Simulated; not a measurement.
# PtSe2 monolayer (2H): phonon inputs changed

Wanted: the effect of changed and faulty phonon settings on PtSe2 monolayer (2H).

Program: an electronic-structure code. Level of theory: DFT LDA, scalar-relativistic, plane waves, PAW; PAW set soft_1. Results are calculated unless marked as measured.

## 1. Starting point

The cell holds 3 atoms: 1 Pt and 2 Se. Cell: a = 3.530 Å, b = 3.530 Å, c = 30.460 Å, α = 90.0°, β = 90.0°, γ = 120.0°. It derives from PtSe2. Vacuum lies along c.

## 2. Zone-centre response

The cell comes from relaxations at this level that are not shown. The zone centre comes first: it holds the modes that light can see, as far as symmetry allows. No field response is asked, since the mesh shows no gap.

The input, input.yaml:

```yaml
crystal:
  lattice:
    - [3.530137067, 0.0, 0.0]
    - [-1.7650685335, 3.0571883788, 0.0]
    - [0.0, 0.0, 30.46]
  atoms:
    - { symbol: Pt, position: [0.3333333333, 0.6666666667, 0.3282994091] }
    - { symbol: Se, position: [0.6666666667, 0.3333333333, 0.3767134983] }
    - { symbol: Se, position: [0.6666666667, 0.3333333333, 0.2798853198] }
  periodic: [true, true, false]
kpoints:
  mp_grid: { grid: [18, 18, 1] }
hamiltonian:
  xc: lda
  pseudopotentials: { kind: paw, paw: { folder: soft_1 }, xc_functional: pbe }
scf:
  occupations: { method: methfessel_paxton, width: 0.2 }
output:
  eigenvalues: true
phonons:
  method: dfpt
```

Run with:

```sh
$ dft run input.yaml --threads 8 --pin off --max-ram 16384MiB --backend cpu --events-out ev --progress --plain --runs-dir out
```

Numbers of over 12 decimals in the logs are rounded to 6 here.

What it wrote:

```text
Warning: crystal.symmetry: narrowed to the stabiliser of the run's FFT grids — unitary ops 12 → 6. A phonons.method: dfpt run fills in the rows of the dynamical matrix that it does not solve by its symmetry operations, which is exact only for operations that map its FFT grids onto themselves: filled in by any other, the frequencies could depend on the order in which like atoms are typed, or, by more than the grids' own error, on where the crystal sits among the grids' points. Excluded: 6 operations. The run can therefore solve more perturbations, solve them on more k-points, or both, and cost more. [rest of the remark cut]
Engine: dft, aarch64-unknown-linux-gnu
Pseudopotentials: kind: paw
Pseudopotential: Pt, paw, valence charge 18, recommended cutoff 420 eV (normal), soft_1/Pt.paw
Pseudopotential: Se, paw, valence charge 16, recommended cutoff 420 eV (normal), soft_1/Se.paw
Functional definition: SPW92
  exchange = slater_x
  correlation = pw_c
Crystal: 3 atoms, lattice volume = 328.733 Å³
Basis set: ecut = 420 eV, 6371 PW (Γ), exchange–correlation on 48×48×432 points (8 copies of the dense FFT grid, shifted against one another)
Bands: 30, of which v1, the nominal top of the filled ones, is band 25 counted from 1 (24 counted from 0)
Symmetry: 12 space group operations
k-points: 91 of 324 (irreducible under 2 space group operations, time reversal used)
Non-local potential: Pt, projectors of the file, l = 0: 3, l = 1: 2, l = 2: 2, l = 3: 1
Non-local potential: Se, projectors of the file, l = 0: 2, l = 1: 2, l = 2: 3, l = 3: 1
PAW form: soft (Blöchl's): semilocal exchange-correlation on the pseudo side does not see the compensation charge
PAW frozen core: Pt, regenerated for the run's functional, and the local potential with it (the file was generated under x = pbe(κ = 0.804, μ = 0.219515), c = pbe(β = 0.066725))
PAW frozen core: Se, regenerated for the run's functional, and the local potential with it (the file was generated under x = pbe(κ = 0.804, μ = 0.219515), c = pbe(β = 0.066725))
PAW one-centre angular grid: Pt, 590 points (default); XC on 64 Gauss nodes
PAW one-centre angular grid: Se, 590 points (default); XC on 64 Gauss nodes
Initial density: superposition of atomic densities (neutral atoms: chi_scale 0, normalization atom)
Initial wavefunctions: pseudopotential atomic-orbital guess
Functional: x = slater, c = lda
SCF iter   1: F=—  HF=-23013.073533 eV  |F-HF|=—  |Δ(HF+E_count)|=         —  Δρ=2.98e-2  dr2=3.09e0  ethr=3.10e-3  ⟨swp⟩=13.1  Hψ=16718  notcnv=0
preconditioner: auto → LDOS  [metal: Δε(μ)=0.073 eV  Ē_g=9.199 eV  σ=0.200 eV  W_gap=0.29  n_scr=18 (ndim 8)  ℏωp=9.6 eV  f_vac=0.778  D(μ)=2.35/eV (n_scr^D=10)  β→1.0]
SCF iter   2: F=—  HF=-23012.558645 eV  |F-HF|=—  |Δ(HF+E_count)|=   5.15e-1  S|Δr|=    0.00e0  Δρ=9.45e-3  dr2=3.64e-1  ethr=3.10e-3  ⟨swp⟩=3.0  Hψ=7168  notcnv=0  defer=7
SCF iter   3: F=—  HF=-23012.456154 eV  |F-HF|=—  |Δ(HF+E_count)|=   1.02e-1  S|Δr|=    0.00e0  Δρ=4.18e-3  dr2=7.83e-2  ethr=7.28e-4  ⟨swp⟩=3.1  Hψ=6627  notcnv=0  defer=7
SCF iter   4: F=—  HF=-23012.430384 eV  |F-HF|=—  |Δ(HF+E_count)|=   2.58e-2  S|Δr|=    0.00e0  Δρ=1.27e-3  dr2=6.59e-3  ethr=1.57e-4  ⟨swp⟩=4.1  Hψ=7536  notcnv=0  defer=2
SCF iter   5: F=—  HF=-23012.429101 eV  |F-HF|=—  |Δ(HF+E_count)|=   1.28e-3  S|Δr|=    0.00e0  Δρ=1.96e-4  dr2=1.62e-4  ethr=1.32e-5  ⟨swp⟩=2.7  Hψ=4754  notcnv=0  defer=2
SCF iter   6: F=—  HF=-23012.429119 eV  |F-HF|=—  |Δ(HF+E_count)|=   1.86e-5  S|Δr|=    0.00e0  Δρ=7.33e-5  dr2=2.57e-5  ethr=3.25e-7  ⟨swp⟩=3.3  Hψ=5683  notcnv=0  defer=2
SCF iter   7: F=—  HF=-23012.429125 eV  |F-HF|=—  |Δ(HF+E_count)|=   5.71e-6  S|Δr|=    0.00e0  Δρ=7.60e-6  dr2=2.83e-7  ethr=5.14e-8  ⟨swp⟩=3.0  Hψ=4773  notcnv=0  defer=2
SCF iter   8: F=—  HF=-23012.429224 eV  |F-HF|=—  |Δ(HF+E_count)|=   9.94e-5  S|Δr|=    0.00e0  Δρ=1.31e-6  dr2=1.44e-8  ethr=5.66e-10  ⟨swp⟩=3.8  Hψ=6421  notcnv=0  defer=2
SCF iter   9: F=—  HF=-23012.429224 eV  |F-HF|=—  |Δ(HF+E_count)|=   3.00e-8  S|Δr|=    0.00e0  Δρ=4.46e-7  dr2=9.94e-10  ethr=2.87e-11  ⟨swp⟩=3.3  Hψ=5997  notcnv=0  defer=2
SCF iter  10: F=—  HF=-23012.429224 eV  |F-HF|=—  |Δ(HF+E_count)|=   3.28e-9  S|Δr|=    0.00e0  Δρ=1.67e-7  dr2=9.08e-11  ethr=1.99e-12  ⟨swp⟩=3.3  Hψ=6027  notcnv=0  defer=2
SCF iter  11: F=—  HF=-23012.429224 eV  |F-HF|=—  |Δ(HF+E_count)|=   1.29e-9  S|Δr|=    0.00e0  Δρ=5.28e-8  dr2=1.05e-11  ethr=1.00e-12  ⟨swp⟩=15.8  Hψ=20651  notcnv=0
SCF iter  12: F=-23012.429224 eV  HF=-23012.429224 eV  |F-HF|=3.64e-11  |Δ(HF+E_count)|=  4.37e-11  S|Δr|=    0.00e0  Δρ=8.59e-9  dr2=4.66e-13  ethr=1.00e-12  ⟨swp⟩=8.0  Hψ=14374  notcnv=0
SCF 1 converged in 12 iterations: F = -23012.429224 eV  dr2 = 4.66e-13
  greatest PAW one-centre occupation: 1.000 electrons in one spin orbital (limit 2), on the Se atom at site 2 (counted from 0), in its partial waves of l = 2
DFPT response loops at Γ: preconditioner auto → none (partly filled bands, converged f_vac=0.779); β = 0.50; Broyden in place of MSR1
SCF converged after 12 iterations
Stability not checked: this state was not tested for a lower state beside it, because cold or Methfessel-Paxton smearing, or corrected tetrahedra, fill the levels in a way that the test cannot read (fill_not_monotonic; see scf.lower_state_search)
Free energy (F): -23012.429224 eV
Harris-Foulkes:  -23012.429224 eV  (|F-HF|=3.64e-11)
Internal energy: -23012.428205 eV  (E = F + TS)
E sigma→0 (E₀):  -23012.428969 eV
Entropy (-TS):   -0.001019 eV (-0.340 meV/atom)
Fermi energy:    -4.962521 eV
--- Per-component energies (eV) ---
  E_band       = -1867.322459
  E_kinetic    = 819.346760
  E_local      = -136010.382686  (includes V_loc(G=0)·N_el)
  E_nonlocal   = -487.436041
  E_hartree    = 67488.744934
  E_xc         = -399.569299
  E_vxc        = -450.958239  (∫ρ·V_xc dr)
  E_paw        = -13299.963093  (= ΣΔE_a)
  E_vpaw       = -715.382397  (= ΣTr[D̂ρ^β])
  E_aug_tail   = 0.000327  (compensation charges beyond the density's cutoff)
  E_ewald      = 58871.932265
  E_core_change = 4.898628  (= ΣΔE_core)
  E_smearing   = -0.001019  (= −TS)
  E_closure    = -0.000000  (closes the sum)
  Σ components = -23012.429224   (vs F -23012.429224, Δ=0.00e0)
--- Band table (eV; the first three rows and the last of 91) ---
  k-point 0: bands = [... 21 lower, -7.6484, -6.7579, -4.2479, -4.2479, -3.9839, -3.9839, -2.1824, -0.4585, ... 1 higher]
  k-point 1: bands = [... 21 lower, -7.6834, -6.7038, -4.4104, -4.2155, -4.1981, -4.0635, -1.9365 (-1.9365°), -0.3993, ... 1 higher]
  k-point 2: bands = [... 21 lower, -7.7913, -6.5778, -4.7836, -4.6344, -4.2852, -4.1259, -1.4232 (-1.4232°), -0.2399, ... 1 higher]
  k-point 90: bands = [... 21 lower, -8.4810, -7.8266, -7.3955, -5.8377, -4.6304, -3.6211, -0.7095, 1.1444, ... 1 higher]
  ° read free of the cell's end (the report's vacuum.weakly_bound_levels)
--- Phonons (Γ-DFPT): 6 representative perturbations + reference, on 91 of 324 k-points (Σ response iterations 29) ---
  ASR residual: 3.714e-5 → 0.000e0 eV/Å²; symmetrization residual: 1.283e-4 eV/Å²
  The last average, over the group as it would stand without the narrowing to the FFT grids, took up to 4.596e-6 eV/Å² of the zone centre's force constants
  ASR residual per site (eV/Å²): 9.52e-6 3.28e-5 3.71e-5
  Γ frequencies (cm⁻¹): 0.00 0.00 0.00 111.24 111.24 134.08 134.08 143.25 205.66
  non-analytic LO–TO correction: not included (Born effective charges unavailable; polar crystals: no LO–TO splitting at Γ)
```

Wall time 3.3 min (8 threads of Arm Neoverse N1, shared host); peak memory 2.8 GiB.

The column dr2 measures how far the density is from self-consistency, as an energy; F and HF (Harris–Foulkes) agree once it is small.

This step gave:

* gap on the k-mesh: 0 eV
* sum-rule residual before enforcement: 3.71e-5 eV/Å²
* point group: -6m2
* area per atom: 3.597 Å²
* highest optical mode at the zone centre (no LO-TO term): 205.7 cm⁻¹
* lowest optical zone-centre mode: 111.2 cm⁻¹

Patterns of degenerate modes are one choice out of their space. The modes at Γ (shares of kinetic energy by element, %):

```tsv
mode	frequency (cm⁻¹)	symmetry	Pt %	Se %
1	0.0	acoustic	55	45
2	0.0	acoustic	55	45
3	0.0	acoustic	55	45
4	111.2	E''	0	100
5	111.2	E''	0	100
6	134.1	E'	45	55
7	134.1	E'	45	55
8	143.2	A2''	45	55
9	205.7	A1'	0	100
```

Displacements in mode 4 (111.2 cm⁻¹), the largest set to 1:
```
Pt1  0.00  0.00  0.00
Se2  0.04 -1.00  0.00
Se3 -0.04  1.00  0.00
```

Displacements in mode 6 (134.1 cm⁻¹), the largest set to 1:
```
Pt1  0.00  0.81  0.00
Se2  0.00 -1.00  0.00
Se3  0.00 -1.00  0.00
```

Before it was imposed, the acoustic sum rule was missed by 3.7e-5 eV/Å². Small misses are needed for a sound result but don't prove that mesh and cutoff are converged. The lowest optical mode is real, 111 cm⁻¹.

## 3. Response at finite wavevector

Stability and thermal properties need the whole zone. Linear response on a 4×4×1 q mesh gives force constants as far as a supercell of that size would.

Changes to input.yaml since step 2:

```diff
@@ -11,3 +11,3 @@
 kpoints:
-  mp_grid: { grid: [18, 18, 1] }
+  mp_grid: { grid: [20, 20, 1] }
 hamiltonian:
@@ -21 +21,10 @@
   method: dfpt
+  qmesh: [4, 4, 1]
+  temperatures: { t_max: 1000, t_step: 50 }
+  qpath:
+    path:
+      - [0.0, 0.0, 0.0]
+      - [0.5, 0.0, 0.0]
+      - [0.33333333, 0.33333333, 0.0]
+      - [0.0, 0.0, 0.0]
+    npoints: 10
```

What it wrote:

```text
[...]
Crystal: 3 atoms, lattice volume = 328.733 Å³
Basis set: ecut = 420 eV, 6371 PW (Γ), exchange–correlation on 48×48×432 points (8 copies of the dense FFT grid, shifted against one another)
Bands: 30, of which v1, the nominal top of the filled ones, is band 25 counted from 1 (24 counted from 0)
Symmetry: 12 space group operations
k-points: 44 of 400 (irreducible under 6 space group operations, time reversal used)
[...]
SCF iter   1: F=—  HF=-23013.073578 eV  |F-HF|=—  |Δ(HF+E_count)|=         —  Δρ=2.98e-2  dr2=3.09e0  ethr=3.10e-3  ⟨swp⟩=12.9  Hψ=7979  notcnv=0
[...]
SCF iter  11: F=-23012.429910 eV  HF=-23012.429910 eV  |F-HF|=3.86e-10  |Δ(HF+E_count)|=   1.59e-9  S|Δr|=    0.00e0  Δρ=2.72e-8  dr2=2.20e-12  ethr=1.00e-12  ⟨swp⟩=15.7  Hψ=9824  notcnv=0
SCF 1 converged in 11 iterations: F = -23012.429910 eV  dr2 = 2.20e-12
[...]
phonons: the bands overlap, so this run is a metal and interpolates without the dipole-dipole term. If the crystal is really an insulator or semiconductor, its LO-TO splitting is missing
NSCF: frozen V_eff on 44 k-points
[...]
DFPT response loops at q = (0, 0, 0) (fractional): preconditioner auto → none (partly filled bands, converged f_vac=0.779); β = 0.50; Broyden in place of MSR1
[...]
SCF converged after 11 iterations
[...]
Free energy (F): -23012.429910 eV
[...]
Internal energy: -23012.432155 eV  (E = F + TS)
E sigma→0 (E₀):  -23012.430471 eV
Entropy (-TS):   0.002245 eV (0.748 meV/atom)
Fermi energy:    -4.959560 eV
[...]
--- Band table (eV; the first three rows and the last of 44) ---
  k-point 0: bands = [... 21 lower, -7.6418, -6.7527, -4.2406, -4.2406, -3.9755, -3.9755, -2.1757, -0.4566, ... 1 higher]
  k-point 1: bands = [... 21 lower, -7.6701, -6.7084, -4.3739, -4.2142, -4.1532, -4.0403, -1.9722, -0.4084, ... 1 higher]
  k-point 2: bands = [... 21 lower, -7.7569, -6.5989, -4.6961, -4.5336, -4.2229, -4.1402, -1.5261 (-1.5261°), -0.2769, ... 1 higher]
  k-point 43: bands = [... 21 lower, -8.5285, -8.2366, -7.9486, -5.6384, -4.5621, -3.6489, -0.6023, 0.0098, ... 1 higher]
  ° read free of the cell's end (the report's vacuum.weakly_bound_levels)
--- Phonons (Γ-DFPT): 6 representative perturbations + reference (Σ response iterations 29) ---
  ASR residual: 9.447e-5 → 0.000e0 eV/Å²; symmetrization residual: 1.314e-5 eV/Å²
[...]
ASR residual per site (eV/Å²): 9.45e-5 2.20e-5 2.88e-5
  Γ frequencies (cm⁻¹): 0.00 0.00 0.00 111.58 111.58 135.54 135.54 143.47 206.16
--- Phonons (arbitrary-q DFPT): 4 irreducible q on the 4×4×1 mesh ---
  q = [0.0000, 0.0000, 0.0000] (star 1, of the zone-centre solve; hermiticity 3.36e-6, symmetrization 6.87e-12, taken by the last average 3.91e-7): -0.00 0.00 0.00 111.58 111.58 135.54 135.54 143.47 206.16
  q = [0.0000, 0.2500, 0.0000] (star 6, 9 solved perturbations on 210 of 400 k-point pairs; hermiticity 3.07e-6, symmetrization 1.08e-8, taken by the last average 2.03e-6): 16.94 22.59 25.91 83.23 107.46 107.89 126.88 129.00 203.61
[...]
q = [0.2500, 0.2500, 0.0000] (star 6, 6 solved perturbations in 1830 linear systems a pass and spin channel, the states on 400 of 400 k-point pairs; hermiticity 4.65e-6, symmetrization 4.75e-9, taken by the last average 6.85e-7): 29.78 29.90 69.77 97.30 126.39 134.91 141.24 153.53 195.41
  sum rule: each row above includes the acoustic sum rule's correction from the zone centre's row sums; it moved no ω² by more than (0.36 cm⁻¹)²
  mesh force constants: q→R imaginary residual 3.67e-18; ASR residual 9.447e-5 → 0.000e0 eV/Å²; symmetrization residual 6.217e-15 eV/Å²
  interpolated dispersion: 31 rows × 9 modes
  density of states and harmonic sums: on the 20×20×1 q-mesh, interpolated from the force constants of a 4×4×1 supercell (no non-analytic term)
  largest difference from the sums on the solved wave vectors: F 5.70e-2 eV, S 6.87e-5 and C_V 1.39e-5 eV/K
  zero-point energy: 0.057574 eV/cell   skipped modes (ω ≤ 0): 15, of them read as no rigid motion or as one in doubt: 12 (3.150e-1 modes/cell left out, lowest -38.37 cm⁻¹)   left out of the sums: 3.58e-2 of the cell's modes: C_V's classical limit lies that fraction below 3 k_B per atom; for a crystal, a wire or a layer, F and S can be off by more, and a phonons.interpolated_qmesh denser along its periods is the remedy for the sampling
```

The job ended after 24 min (8 threads; peak memory 7.1 GiB; 3.1 h of CPU time).

This step gave:

```yaml
sum_rule_residual_before_enforcement: 9.45e-5 eV/Å²
lowest_frequency_on_the_path: -36.97 cm⁻¹
highest_frequency_on_the_path_or_at_a_solved_wavevector: 206.2 cm⁻¹
highest_optical_mode_at_the_zone_centre_no_lo_to_term: 206.2 cm⁻¹
lowest_optical_zone_centre_mode: 111.6 cm⁻¹
lowest_mode_on_the_q_mesh_acoustic_modes_at_gamma_apart: 16.94 cm⁻¹
```

Frequencies (cm⁻¹) solved at each irreducible wavevector; negative means imaginary. Frequencies by wavevector, by row:

```tsv
q in reciprocal lattice units	star	mode 1	mode 2	mode 3	mode 4	mode 5	mode 6	mode 7	mode 8	mode 9
0 0 0	1	0	0	0	111.6	111.6	135.5	135.5	143.5	206.2
0 0.25 0	6	16.9	22.6	25.9	83.2	107.5	107.9	126.9	129	203.6
0 -0.5 0	3	54.2	55.1	73.5	96.8	135.7	140.4	149	152.2	190.1
0.25 0.25 0	6	29.8	29.9	69.8	97.3	126.4	134.9	141.2	153.5	195.4
```

Symmetry leaves 4 wavevectors to solve. The lowest mode among them, the acoustic zeros apart, lies at q = (0, 0.25, 0) and is real, 16.9 cm⁻¹. Between them the interpolated path dips to 37i cm⁻¹.

## 4. Test: Anderson mixing at beta 1.5

The change under test: Anderson mixing at beta 1.5. Strong mixing can keep the SCF from settling. Against the base run the input also has no q mesh, a 18×18×1 k mesh and a cap on SCF iterations.

This step: DFT LDA, scalar-relativistic, plane waves, PAW.

input.yaml, the sections that differ from step 3:

```yaml
kpoints:
  mp_grid: { grid: [18, 18, 1] }
scf:
  occupations: { method: methfessel_paxton, width: 0.2 }
  max_iter: 50
  mixing: { algorithm: anderson, beta: 1.5, ndim: 1, preconditioner: none }
phonons:
  method: dfpt
# crystal, hamiltonian, output: as in step 3
```

What it wrote:

```text
Error: invalid value for `scf.mixing.beta`: must be finite and in (0, 1]; got 1.5
```

Run time: 0.03 s. Hardware: 8 threads; peak memory 0.033 GiB.

The input was rejected at the start.

The program's message: “Error: invalid value for `scf.mixing.beta`: must be finite and in (0, 1]; got 1.5”

The fault put into the input: mixing far too strong.

[end of part 1 of 2]

[Logs are printed without paths, hosts, clocks, repeated set-up lines and the standing remarks that a program may print on its own settings, such as how far it seeks lower states.]

[Hosts, paths, dates, database ids (printed as entryN), source tags and the programs' standing remarks are cut or masked in the printed files.]
